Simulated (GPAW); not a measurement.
# Fe K-edge XANES of FeB2W2 (Immm), part 2 of 3

What does one-electron theory with a core hole give for the Fe K edge of FeB2W2 (Immm)?

GPAW 26.7.0; X-ray absorption from dipole matrix elements to empty bands, plane-wave PAW LDA.

So far. Step 2 (The field without a hole): The mesh shows no gap, so the system is treated as a metal and the core electron is put at the Fermi level (neutral cell).

## 4. Spectrum with XCH, Fe atom 3

The holes are 6.3 Å apart. In GPAW the data set carries the hole's charge, so charge=0 means a charged cell and charge=-1 a neutral one. The excited electron is kept in the cell, where it fills the lowest empty states and screens the hole. After the field has converged, empty bands are computed with the density fixed and the dipole matrix elements are summed.

The absorber has 4 B at 2.07 Å (distorted square planar, site symmetry mmm).

Contents of xas.py:

```python
import numpy as np
from ase import Atoms
from ase.parallel import parprint, paropen
from gpaw import GPAW, PW, FermiDirac, Mixer, MixerDif, setup_paths
from gpaw.test import gen
setup_paths.insert(0, '.')
gen('Fe', name='fch1s', xcname='LDA', corehole=(1, 0, 1), write_xml=True)
from gpaw.mpi import world
world.barrier()

atoms = Atoms('W10Fe5B10',
    cell=[[4.72808148, 2.28139065, -3.54961874],
     [-4.72808148, -2.28139065, -3.54961874],
     [-6.30410864, 4.5627813, 0]],
    scaled_positions=[[0.80319777, 0.60319777, 0.9],
     [0.40319777, 0.00319777, 0.3],
     [0.60319777, 0.80319777, 0.1],
     [0.20319777, 0.20319777, 0.5],
     [0.00319777, 0.40319777, 0.7],
     [0.99680223, 0.59680223, 0.3],
     [0.59680223, 0.99680223, 0.7],
     [0.79680223, 0.79680223, 0.5],
     [0.39680223, 0.19680223, 0.9],
     [0.19680223, 0.39680223, 0.1],
     [0, 0, 0],
     [0.6, 0.4, 0.4],
     [0.8, 0.2, 0.2],
     [0.4, 0.6, 0.6],
     [0.2, 0.8, 0.8],
     [0.21737392, 0.78262608, 0.07606088],
     [0.81737392, 0.18262608, 0.47606088],
     [0.01737392, 0.98262608, 0.27606088],
     [0.61737392, 0.38262608, 0.67606088],
     [0.41737392, 0.58262608, 0.87606088],
     [0.58262608, 0.41737392, 0.12393912],
     [0.18262608, 0.81737392, 0.52393912],
     [0.38262608, 0.61737392, 0.32393912],
     [0.98262608, 0.01737392, 0.72393912],
     [0.78262608, 0.21737392, 0.92393912]],
    magmoms=[0.0, 0.0, 0.0, 0.0, 0.0, 0.0, 0.0, 0.0, 0.0, 0.0, 4.0, 4.0, 4.0, 4.0, 4.0, 0.0, 0.0, 0.0, 0.0, 0.0, 0.0, 0.0, 0.0, 0.0, 0.0],
    pbc=True)
atoms.calc = calc = GPAW(legacy_gpaw=True, mode=PW(430), xc='LDA', setups={10: 'fch1s'},
    kpts={'size': (3, 3, 3), 'gamma': True}, occupations=FermiDirac(0.1),
    charge=-1, mixer=MixerDif(0.05, 8, 50), maxiter=150,
    convergence={'density': 0.0001}, txt='scf.txt')
energy = atoms.get_potential_energy() + calc.get_reference_energy()
ef = calc.get_fermi_level()
out = dict(energy=energy, fermi=ef, forces=atoms.get_forces().tolist(), magmoms=atoms.get_magnetic_moments().tolist())
parprint(f'all-electron energy {energy:.4f} eV, Fermi level {ef:.4f} eV')
ev = np.array([[calc.get_eigenvalues(k, s) for k in range(len(calc.get_ibz_k_points()))] for s in range(calc.get_number_of_spins())])
out['homo'], out['lumo'], out['counts'] = ev[ev < ef].max(), ev[ev > ef].min(), sorted(set((ev < ef).sum((0, 2)).tolist()))
out['filled'] = (ev[:, 0] < ef).sum(1).tolist()

from ase.units import Ha
from gpaw.xas import dipole_matrix_elements
nb = int(calc.get_number_of_electrons() / 2) + 229
top, nb = nb, nb + 8 + nb // 12
nscf = calc.fixed_density(kpts={'size': (3, 3, 3), 'gamma': True}, nbands=nb,
    convergence={'bands': top, 'eigenstates': 1e-5}, maxiter=60, txt='nscf.txt')
cell = atoms.cell.array
ops = [cell.T @ U.T @ np.linalg.inv(cell.T) for U in nscf.wfs.kd.symmetry.op_scc]
E = np.arange(-6, 34, 0.1)
fwhm = np.interp(E, [4, 25], [1.25, 3.5])
Y, X, zero, highest = 0, 0, 1e9, 1e9
for spin in range(nscf.get_number_of_spins()):
    wfs = nscf.wfs
    A = dipole_matrix_elements(wfs.setups[10])
    eps = np.zeros((wfs.kd.nibzkpts, nb))
    d = np.zeros((3, A.shape[1], wfs.kd.nibzkpts, nb), complex)
    for kpt in wfs.kpt_u:
        if kpt.s == spin and 10 in kpt.P_ani:
            eps[kpt.k] = kpt.eps_n * Ha
            d[:, :, kpt.k] = (kpt.weight * wfs.nspins / 2) ** 0.5 * np.inner(A, kpt.P_ani[10])
    world.sum(eps)
    world.sum(d)
    T = np.einsum('amkn,bmkn->abkn', d, d.conj()).real
    T = sum(np.einsum('ai,ijkn,bj->abkn', R, T, R) for R in ops) / len(ops)
    empty = eps > ef
    zero, highest = min(zero, eps[empty].min()), min(highest, eps[:, top - 1].min())
    lines = [(eps, T, empty)] if spin == 0 else lines + [(eps, T, empty)]
for eps, T, empty in lines:
    f = np.einsum('aakn->akn', T).reshape(3, -1)
    x = eps.ravel() - zero
    w = np.interp(x, E, fwhm) / 2.35482
    g = np.exp(-0.5 * ((E[:, None] - x) / w) ** 2) / (w * (2 * np.pi) ** 0.5)
    Y = Y + (f * empty.ravel()) @ g.T
    X = X + (f * ~empty.ravel()) @ g.T
out.update(E=E.round(2).tolist(), xas=Y.tolist(), xes=X.tolist(), zero=zero, valid=highest - zero, nk=len(eps), nb=nb)
for i in range(0, len(E), 10):
    parprint(f'{E[i]:7.2f}', *(f'{v:10.3e}' for v in Y[:, i]))
import json
with paropen('out.json', 'w') as f:
    json.dump(out, f)
```

Launch:

```bash
$ OMP_NUM_THREADS=1 mpirun -n 4 gpaw python xas.py
```

Numbers of over 12 decimals in the logs are rounded to 6 here.

Log:

```text
Input parameters:
  charge: -1
  convergence: {density: 0.0001}
  kpts: {gamma: True,
         size: (3, 3, 3)}
  maxiter: 150
  mixer: {backend: pulay,
          beta: 0.05,
          method: difference,
          nmaxold: 8,
          weight: 50}
  mode: {ecut: 430.0,
         name: pw}
  occupations: {fixmagmom: False,
                name: fermi-dirac,
                width: 0.1}
  setups: {10: fch1s}

Initialize ...

[... PAW data sets ...]

Reference energy: -4557443.839248  # eV

Spin-polarized calculation.
Initial magnetic moment: 20.000000

[... convergence settings ...]
Symmetries present (total): 4
  [... symmetry matrices ...]

27 k-points: 3 x 3 x 3 Monkhorst-Pack grid
10 k-points in the irreducible part of the Brillouin zone
       k-points in crystal coordinates                weights
   0:     0.00000000    0.00000000    0.00000000          1/27
   1:     0.00000000    0.00000000    0.33333333          2/27
   2:     0.33333333   -0.33333333   -0.33333333          2/27
   3:     0.33333333   -0.33333333    0.00000000          2/27
   4:     0.33333333   -0.33333333    0.33333333          2/27
   5:     0.33333333    0.00000000   -0.33333333          4/27
   6:     0.33333333    0.00000000    0.00000000          4/27
   7:     0.33333333    0.00000000    0.33333333          4/27
   8:     0.33333333    0.33333333    0.00000000          2/27
   9:     0.33333333    0.33333333    0.33333333          4/27

Wave functions: Plane wave expansion
  Cutoff energy: 430.000 eV
  Number of coefficients (min, max): 5150, 5180
  Pulay-stress correction: 0.000000 eV/Ang^3 (de/decut=0.000000)
  Using FFTW library
  Wavefunction extrapolation:
    Improved wavefunction reuse through dual PAW basis

Occupation numbers: Fermi-Dirac:
  width: 0.1000  # eV

Eigensolver
   Davidson(niter=2)

Densities:
  Coarse grid: 32*32*40 grid
  Fine grid: 64*64*80 grid
  Total Charge: 0.000000

Density mixing:
  Method: difference
  Backend: pulay
  Linear mixing parameter: 0.05
  old densities: 8
  Width of damping distribution: 1.1
  Damping of long wavelength oscillations: 50

[... Hamiltonian set-up ...]
Number of atoms: 25
Number of atomic orbitals: 215
Number of bands in calculation: 143
Number of valence electrons: 211
Bands to converge: occupied

... initialized

Initializing position-dependent things.

Density initialized from atomic densities
Creating initial wave functions:
  143 bands from LCAO basis set

             W    W  W     Fe
                      B       B
              B      B W     B
         Fe      Fe     Fe      Fe
            B       B      B
           B       B
             W       W W    W

Atomic positions and initial magnetic moments

Positions:
   0 W     -4.728081    4.562781   -4.992168    ( 0.0000,  0.0000,  0.0000)
   1 W      0.000000    2.281391   -1.442549    ( 0.0000,  0.0000,  0.0000)
   2 W     -1.576027   -0.000000   -4.992168    ( 0.0000,  0.0000,  0.0000)
   3 W     -3.152054    2.281391   -1.442549    ( 0.0000,  0.0000,  0.0000)
   4 W     -6.304109    2.281391   -1.442549    ( 0.0000,  0.0000,  0.0000)
   5 W      0.000000    2.281391   -5.656688    ( 0.0000,  0.0000,  0.0000)
   6 W     -6.304109    2.281391   -5.656688    ( 0.0000,  0.0000,  0.0000)
[...]
22 B     -3.152054    0.942512   -3.549619    ( 0.0000,  0.0000,  0.0000)
  23 B     -0.000000    5.505293   -3.549619    ( 0.0000,  0.0000,  0.0000)
  24 B     -3.152054    5.505293   -3.549619    ( 0.0000,  0.0000,  0.0000)

Unit cell:
           periodic     x           y           z      points  spacing
  1. axis:    yes    4.728081    2.281391   -3.549619    32     0.1759
  2. axis:    yes   -4.728081   -2.281391   -3.549619    32     0.1759
  3. axis:    yes   -6.304109    4.562781    0.000000    40     0.1712

  Lengths:   6.337136   6.337136   7.782079
  Angles:   66.838956 113.161044 111.870448

[...]
5 W  ( 0.000000,  0.000000,  0.000645)
   6 W  ( 0.000000,  0.000000,  0.000645)
   7 W  ( 0.000000,  0.000000,  0.000309)
   8 W  ( 0.000000,  0.000000,  0.000361)
   9 W  ( 0.000000,  0.000000,  0.000361)
  10 Fe ( 0.000000,  0.000000, -0.023309)
  11 Fe ( 0.000000,  0.000000,  0.000924)
  12 Fe ( 0.000000,  0.000000,  0.001087)
  13 Fe ( 0.000000,  0.000000,  0.000924)
  14 Fe ( 0.000000,  0.000000,  0.001087)
  15 B  ( 0.000000,  0.000000,  0.000176)
  16 B  ( 0.000000,  0.000000,  0.000012)
  17 B  ( 0.000000,  0.000000,  0.000177)
  18 B  ( 0.000000,  0.000000, -0.000001)
  19 B  ( 0.000000,  0.000000,  0.000009)
  20 B  ( 0.000000,  0.000000,  0.000009)
  21 B  ( 0.000000,  0.000000,  0.000012)
  22 B  ( 0.000000,  0.000000, -0.000001)
  23 B  ( 0.000000,  0.000000,  0.000177)
  24 B  ( 0.000000,  0.000000,  0.000176)

Energy contributions relative to reference atoms: (reference = -4557443.839248)

Kinetic:       +200.385475
Potential:     -198.818426
External:        +0.000000
XC:            -309.507313
Entropy (-ST):   -0.382227
Local:           +0.177958
SIC:             +0.000000
--------------------------
Free energy:   -308.144533
Extrapolated:  -307.953420

Spin contamination: 9.616564 electrons
Showing only first 2 kpts
                      Up                     Down
 Kpt  Band  Eigenvalues  Occupancy  Eigenvalues  Occupancy
  0   103     13.75414    0.96492     13.74907    0.96660
  0   104     13.85114    0.91249     13.85054    0.91296
  0   105     14.22966    0.19143     14.22852    0.19320
  0   106     14.40926    0.03780     14.39886    0.04177

  1   103     13.99585    0.71041     13.99269    0.71685
  1   104     14.17662    0.28693     14.17096    0.29864
  1   105     14.32087    0.08683     14.32142    0.08640
  1   106     14.38870    0.04604     14.38325    0.04849

Fermi level: 14.08558

No gap
No difference between direct/indirect transitions

Forces in eV/Ang:
  0 W     0.16137   -0.02419    0.28478
  1 W    -0.00107    0.00398    0.08872
  2 W    -0.16137    0.02419    0.28478
  3 W     0.00000    0.00000    0.14967
  4 W     0.00107   -0.00398    0.08872
  5 W    -0.00107    0.00398   -0.08872
  6 W     0.00107   -0.00398   -0.08872
[...]
22 B     0.02844   -0.16026    0.00000
 23 B     0.05345   -0.11681    0.00000
 24 B    -0.10063   -0.16524    0.00000
Scalar-relativistic atomic LDA calculation for Fe (Iron, Z=26)
Core hole in 1s state (1s occupation: 1.0)
600 radial gridpoints.
|------------------------------------------------|
|------------------------------------------------|
[... the atom generator's iteration count ...]

Energy contributions:
-------------------------
Kinetic:    +1017.191859
XC:           -46.144240
Potential:  -1978.893260
-------------------------
Total:      -1007.845641

state      eigenvalue         ekin         rmax
-----------------------------------------------
1s^1.0 :  -267.812489   339.542654        0.038
2s^2.0 :   -32.757975    64.605958        0.217
2p^6.0 :   -28.815929    64.226874        0.173
3s^2.0 :    -4.204234    14.362904        0.677
3p^6.0 :    -2.970751    12.917389        0.677
3d^6.0 :    -0.864258     8.881693        0.650
4s^2.0 :    -0.535768     1.777873        2.128
4p^0.0 :    -0.326687     1.191254        2.559
-----------------------------------------------
(units: Bohr and Hartree)

Generating PAW setup
Kinetic energy of the core from tauc = 967.165349
Cutoffs:
rc(s)=2.200
rc(p)=2.000
rc(d)=2.000
rc(vbar)=1.800
rc(comp)=2.000
rc(nct)=2.200

Kinetic energy of the core states: 960.345957
Charge: 1.0
Core electrons: 17.0
Valence electrons: 8.0
Pseudo-core charge: 0.606597
Shape function alpha=2.500
Pseudo-electron charge 4.166632
state    eigenvalue         norm
--------------------------------
4s(2) :    -0.535768     1.073068
*s    :     0.464232
4p(0) :    -0.326687     0.992560
*p    :     0.673313
3d(6) :    -0.864258     0.235650
*d    :     0.135742
--------------------------------

Diagonalizing with gridspacing h=0.050

state   all-electron     PAW
-------------------------------
4s:      -0.535768    -0.535906
4p:      -0.326687    -0.326805
3d:      -0.864258    -0.864759
*f:                   -0.021137
-------------------------------
all-electron energy -4557751.7927 eV, Fermi level 14.0856 eV
  -6.00  9.093e-37  4.454e-38  1.153e-36
  -5.00  3.892e-28  2.136e-29  3.809e-28
  -4.00  4.871e-21  3.130e-22  3.707e-21
  -3.00  1.816e-15  1.404e-16  1.079e-15
  -2.00  2.114e-11  1.952e-12  9.731e-12
  -1.00  8.608e-09  8.911e-10  2.998e-09
  -0.00  1.532e-07  1.677e-08  4.422e-08
[...]
31.00  5.507e-07  5.032e-07  4.290e-07
  32.00  5.246e-07  5.525e-07  4.411e-07
  33.00  5.287e-07  5.497e-07  4.504e-07
[key lines of the parts left out:]
Converged after 29 iterations.
Dipole moment: (0.000000, 0.000000, -0.000000) |e|*Ang
```

Wall time 15 min (4 MPI ranks of Arm Neoverse V1, shared host); peak memory 0.82 GiB; 62 min of CPU time.

The Fe K spectrum, Fe atom 3, excited-electron core hole (neutral cell) (energy from the lowest empty level; intensity scaled to a mean of 1 over the first 20 eV; polarised curves are means over the symmetry-equivalent atoms):

```tsv
E (eV)	isotropic	ε ∥ x	ε ∥ y	ε ∥ z
-2.0	0.00	0.00	0.00	0.00
-1.0	0.01	0.02	0.00	0.01
0.0	0.18	0.39	0.04	0.11
1.0	0.28	0.53	0.08	0.24
2.0	0.26	0.31	0.16	0.32
3.0	0.31	0.36	0.40	0.18
4.0	0.47	0.66	0.63	0.13
5.0	0.57	1.06	0.44	0.21
6.0	0.39	0.56	0.38	0.24
7.0	0.38	0.30	0.37	0.46
8.0	0.52	0.29	0.35	0.93
9.0	0.63	0.30	0.37	1.21
10.0	0.69	0.39	0.49	1.20
11.0	0.87	0.53	0.78	1.30
12.0	1.13	0.64	1.23	1.51
13.0	1.26	0.77	1.48	1.54
14.0	1.47	1.10	1.76	1.54
15.0	1.82	1.55	2.10	1.81
16.0	2.08	1.76	2.25	2.25
17.0	2.13	1.72	2.18	2.48
18.0	1.99	1.72	1.92	2.33
19.0	1.79	1.84	1.64	1.89
20.0	1.61	1.97	1.53	1.34
21.0	1.49	1.95	1.59	0.94
22.0	1.42	1.81	1.68	0.77
23.0	1.37	1.70	1.65	0.75
24.0	1.35	1.71	1.53	0.82
25.0	1.37	1.81	1.38	0.91
26.0	1.37	1.90	1.19	1.02
27.0	1.35	1.92	1.01	1.12
28.0	1.30	1.85	0.91	1.15
29.0	1.26	1.71	0.94	1.13
30.0	1.25	1.55	1.10	1.10
31.0	1.27	1.42	1.30	1.11
32.0	1.30	1.35	1.42	1.14
```

Main maxima below 30 eV (height): 4.8 eV (0.58) and 16.7 eV (2.14). A K edge sees empty p states. The weak features of the first eV are p character mixed into the empty d bands; the main 4p edge lies above them.

The total-energy difference is 7091.23 eV. The tabulated edge of the element is 7112 eV. The functional leaves an error in such absolute values: in the free atom LDA prices this hole 16.1 eV below PBE (computed apart), and PBE is itself good to a few eV.

## 5. Spectrum with FCH, Fe atom 3

The holes are 6.3 Å apart. In GPAW the data set carries the hole's charge, so charge=0 means a charged cell and charge=-1 a neutral one. The excited electron is left out and a uniform background balances the charge. After the field has converged, empty bands are computed with the density fixed and the dipole matrix elements are summed.

Changed against the first core-hole run: core hole to FCH.

xas.py: that of step 4 with these lines changed.

```diff
@@ -43,3 +43,3 @@
     kpts={'size': (3, 3, 3), 'gamma': True}, occupations=FermiDirac(0.1),
-    charge=-1, mixer=MixerDif(0.05, 8, 50), maxiter=150,
+    charge=0, mixer=MixerDif(0.05, 8, 50), maxiter=150,
     convergence={'density': 0.0001}, txt='scf.txt')
```

Log:

```text
Input parameters:
  convergence: {density: 0.0001}
  kpts: {gamma: True,
         size: (3, 3, 3)}
  maxiter: 150
  mixer: {backend: pulay,
          beta: 0.05,
          method: difference,
          nmaxold: 8,
          weight: 50}
  mode: {ecut: 430.0,
         name: pw}
  occupations: {fixmagmom: False,
                name: fermi-dirac,
                width: 0.1}
  setups: {10: fch1s}

Initialize ...

[...]
4s:      -0.535768    -0.535906
4p:      -0.326687    -0.326805
3d:      -0.864258    -0.864759
*f:                   -0.021137
-------------------------------
all-electron energy -4557765.8126 eV, Fermi level 13.9614 eV
  -6.00  3.134e-37  1.587e-37  2.018e-37
  -5.00  1.322e-28  4.978e-29  9.214e-29
  -4.00  1.795e-21  4.743e-22  1.234e-21
  -3.00  7.852e-16  1.466e-16  4.904e-16
[...]
32.00  5.270e-07  5.490e-07  4.395e-07
  33.00  5.277e-07  5.536e-07  4.499e-07
[key lines of the parts left out:]
Converged after 28 iterations.
Dipole moment: (-0.000000, 0.000000, -0.000000) |e|*Ang
Free energy:   -322.168257
Fermi level: 13.96139
```

Elapsed: 15 min, on 4 MPI ranks; peak memory 0.82 GiB; 60 min of CPU time.

```tsv
E (eV)	first run	this run
-2.0	0.00	0.00
-1.0	0.01	0.01
0.0	0.18	0.17
1.0	0.28	0.29
2.0	0.26	0.27
3.0	0.31	0.30
4.0	0.47	0.46
5.0	0.57	0.58
6.0	0.39	0.42
7.0	0.38	0.37
8.0	0.52	0.51
9.0	0.63	0.62
10.0	0.69	0.69
11.0	0.87	0.84
12.0	1.13	1.11
13.0	1.26	1.26
14.0	1.47	1.44
15.0	1.82	1.79
16.0	2.08	2.08
17.0	2.13	2.15
18.0	1.99	2.04
19.0	1.79	1.84
20.0	1.61	1.65
21.0	1.49	1.52
22.0	1.42	1.44
23.0	1.37	1.38
24.0	1.35	1.36
25.0	1.37	1.38
26.0	1.37	1.39
27.0	1.35	1.37
28.0	1.30	1.32
29.0	1.26	1.28
30.0	1.25	1.26
31.0	1.27	1.28
32.0	1.30	1.31
```

The scaled spectrum changes by 2 % r.m.s. The highest intensity below 24 eV goes from 16.7 eV (2.14) to 16.8 eV (2.16).

The photon energy of the zero moves by -0.05 eV.

## 6. Reference energy of the cell

The cell and mesh change for the next run, so it gets a reference energy of its own.

Contents of scf.py:

```python
import numpy as np
from ase import Atoms
from ase.parallel import parprint, paropen
from gpaw import GPAW, PW, FermiDirac, Mixer, MixerDif, setup_paths
from gpaw.test import gen
setup_paths.insert(0, '.')
gen('Fe', name='nch1s', xcname='LDA', corehole=(1, 0, 0), write_xml=True)
from gpaw.mpi import world
world.barrier()

atoms = Atoms('W2FeB2',
    cell=[[3.15205432, 0, 0],
     [-1.57602716, 2.28139065, 3.54961874],
     [1.57602716, -2.28139065, 3.54961874]],
    scaled_positions=[[0.5, 0.29680223, 0.29680223],
     [0.5, 0.70319777, 0.70319777],
     [0, 0, 0],
     [0.7934348, 0.2934348, 0.7065652],
     [0.2065652, 0.7065652, 0.2934348]],
    magmoms=[0.0, 0.0, 4.0, 0.0, 0.0],
    pbc=True)
atoms.calc = calc = GPAW(legacy_gpaw=True, mode=PW(430), xc='LDA', setups={2: 'nch1s'},
    kpts={'size': (6, 6, 6), 'gamma': True}, occupations=FermiDirac(0.1),
    charge=0, mixer=MixerDif(0.05, 8, 50), maxiter=150,
    convergence={'density': 0.0001}, txt='scf.txt')
energy = atoms.get_potential_energy() + calc.get_reference_energy()
ef = calc.get_fermi_level()
out = dict(energy=energy, fermi=ef, forces=atoms.get_forces().tolist(), magmoms=atoms.get_magnetic_moments().tolist())
parprint(f'all-electron energy {energy:.4f} eV, Fermi level {ef:.4f} eV')
ev = np.array([[calc.get_eigenvalues(k, s) for k in range(len(calc.get_ibz_k_points()))] for s in range(calc.get_number_of_spins())])
out['homo'], out['lumo'], out['counts'] = ev[ev < ef].max(), ev[ev > ef].min(), sorted(set((ev < ef).sum((0, 2)).tolist()))
out['filled'] = (ev[:, 0] < ef).sum(1).tolist()
import json
with paropen('out.json', 'w') as f:
    json.dump(out, f)
```

Launch:

```bash
$ OMP_NUM_THREADS=1 mpirun -n 4 gpaw python scf.py
```

Log:

```text
Input parameters:
  convergence: {density: 0.0001}
  kpts: {gamma: True,
         size: (6, 6, 6)}
  maxiter: 150
  mixer: {backend: pulay,
          beta: 0.05,
          method: difference,
          nmaxold: 8,
          weight: 50}
  mode: {ecut: 430.0,
         name: pw}
  occupations: {fixmagmom: False,
                name: fermi-dirac,
                width: 0.1}
  setups: {2: nch1s}

Initialize ...

[...]
warnings.warn(
<dir> UserWarning: Using symmetrized grid: (24,24,24).

  warnings.warn('Using symmetrized grid: ({},{},{}).\n'.format(*N_c))
<dir> UserWarning: Using symmetrized grid: (24,24,24).

  warnings.warn('Using symmetrized grid: ({},{},{}).\n'.format(*N_c))
<dir> UserWarning: Using symmetrized grid: (24,24,24).

  warnings.warn('Using symmetrized grid: ({},{},{}).\n'.format(*N_c))
all-electron energy -912968.5749 eV, Fermi level 14.0801 eV
[key lines of the parts left out:]
Converged after 29 iterations.
Dipole moment: (-0.000000, 0.000000, 0.000000) |e|*Ang
Free energy:    -53.242279
Fermi level: 14.08011
```

Elapsed: 63 s, on 4 MPI ranks; peak memory 0.33 GiB.

(Continued in part 3 of 3.)

[Banner, clock and machine lines of the logs are left out without a mark of their own.]

[Logs are printed without paths, hosts, clocks, repeated set-up lines and the standing remarks that a program may print on its own settings, such as how far it seeks lower states.]

[Hosts, paths, dates, database ids (printed as entryN), source tags and the programs' standing remarks are cut or masked in the printed files.]

[Lists of maxima count a maximum above −3 eV only where it reaches 4 % of the highest in the window and stands out from its surroundings by 2 % of it (1.5 % where it reaches 55 %); shoulders and weaker maxima are passed over, and of the rest the first, up to two pre-edge ones and the few strongest are named.]
